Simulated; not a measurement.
Computed results, one entry a study.

**How W(100) screens a field**

The cell holds 6 atoms: 6 W. Its edges and angles: a = 3.160 Å, b = 3.160 Å, c = 25.900 Å, α = 90.0°, β = 90.0°, γ = 90.0°. Vacuum lies along c.

```
W
1.0
     3.16000    0.00000    0.00000
     0.00000    3.16000    0.00000
     0.00000    0.00000   25.90000
W
6
Direct
  0.50000 0.50000 0.34749
  0.00000 0.00000 0.40849
  0.50000 0.50000 0.46950
  0.00000 0.00000 0.53050
  0.50000 0.50000 0.59151
  0.00000 0.00000 0.65251
```

| Item | Value |
| --- | --- |
| method | plane-wave DFT, LDA, built-in PAW (and 1 further level or step) |
| program | unnamed code |
| settings of one run | cutoff 420 eV, 16×16×1 k-mesh, smearing width 0.1 eV, metal W, face 100, 6 layers |
| cost | 10 runs, 8.2 min in all on 2 threads of Arm Neoverse V1, shared host (the runs of this entry) |
| notes | The program’s warnings: xc potential rough in thin density. The atoms are held at bulk positions with the tabulated experimental lattice constant. |
| work function | 4.50 eV |
| image plane, upper face | 2.01 Å |
| induced electrons on the upper face over ε₀E | -1.00 |
| equivalent conductor thickness p/(ε₀AE) | 12.0 Å |

The induced charge has its centre 2.01 Å outside the outermost atoms; this is the plane from which a capacitor's gap or an image potential counts. The equivalent conductor thickness exceeds the distance between the outer atoms by 4.08 Å, about the sum of the two image-plane distances.

[Logs are printed without paths, hosts, clocks, repeated set-up lines and the standing remarks that a program may print on its own settings, such as how far it seeks lower states.]

[Hosts, paths, dates, database ids (printed as entryN), source tags and the programs' standing remarks are cut or masked in the printed files.]

[Maps of the electrostatic potential energy from the program leave out the sawtooth potential of an applied field or a dipole correction, so their vacuum need not be flat; planar profiles and work functions include it.]
